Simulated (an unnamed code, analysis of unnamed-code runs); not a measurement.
# Calculated records

## Spin states of V_B in BN (F-43m)

The cell holds 63 atoms: 31 B and 32 N. Its edges and angles: a = 7.219 Å, b = 7.219 Å, c = 7.219 Å, α = 90.0°, β = 90.0°, γ = 90.0°. It derives from BN (space group F-43m). Nearest the centre at fractional (0.500, 0.500, 0.500): N46 at 1.70 Å, N8 at 1.71 Å, N31 at 1.71 Å, N53 at 1.71 Å, B42 at 2.53 Å, B44 at 2.53 Å, B58 at 2.53 Å, B12 at 2.54 Å.

* method: plane-wave PAW DFT, r2SCAN; single point of a defect supercell from a chosen pattern of moments, total moment held (and 1 further level or step)
* program: the unnamed code and analysis of the unnamed code runs 0.2.0
* settings of one run: cutoff 500 eV, 1×1×1 k-mesh, smearing width 0.01 eV, host energy dense -272.003 eV/atom, host miss at planned k 0.0414062 eV/atom, planned k 1x1x1 Gamma-centred, pattern (1, 0, 0, 0), neighbours (45, 7, 30, 52), cell from the host's, relaxed in a run of its own
* cost: 6 runs, 93 s in all on 4 threads of Arm Neoverse V1, shared host (the runs of this entry)
* notes: The run is spin-polarised, with a total moment of 1.00 μB a cell (absolute 3.08). One k-point samples the zone, so gaps and level spacings can miss the band edges. The program’s warnings: locked moment state unchecked and stability check not made. What this leaves open: sampling at the zone centre alone can move energies of charged and open-shell states by tenths of an eV or more in cells of this size; the images are only 7.2 Å apart; r2SCAN makes the gap too small and tends to spread out bound carriers; force components of up to 0.36 eV/Å remain in a run at the final settings.
* lowest total moment (r2SCAN): 3 μB
* next total moment (r2SCAN): 1 μB, 0.295 eV higher

Under r2SCAN the 6 starts end in 2 distinct energies; a total of 3 μB lies lowest, 0.295 eV under 1 μB. In the lowest state the spheres of these neighbours hold 1.48 of the 3 μB, so most of the spin lies outside them or farther off.

[Hosts, paths, dates, database ids (printed as entryN), source tags and the programs' standing remarks are cut or masked in the printed files.]
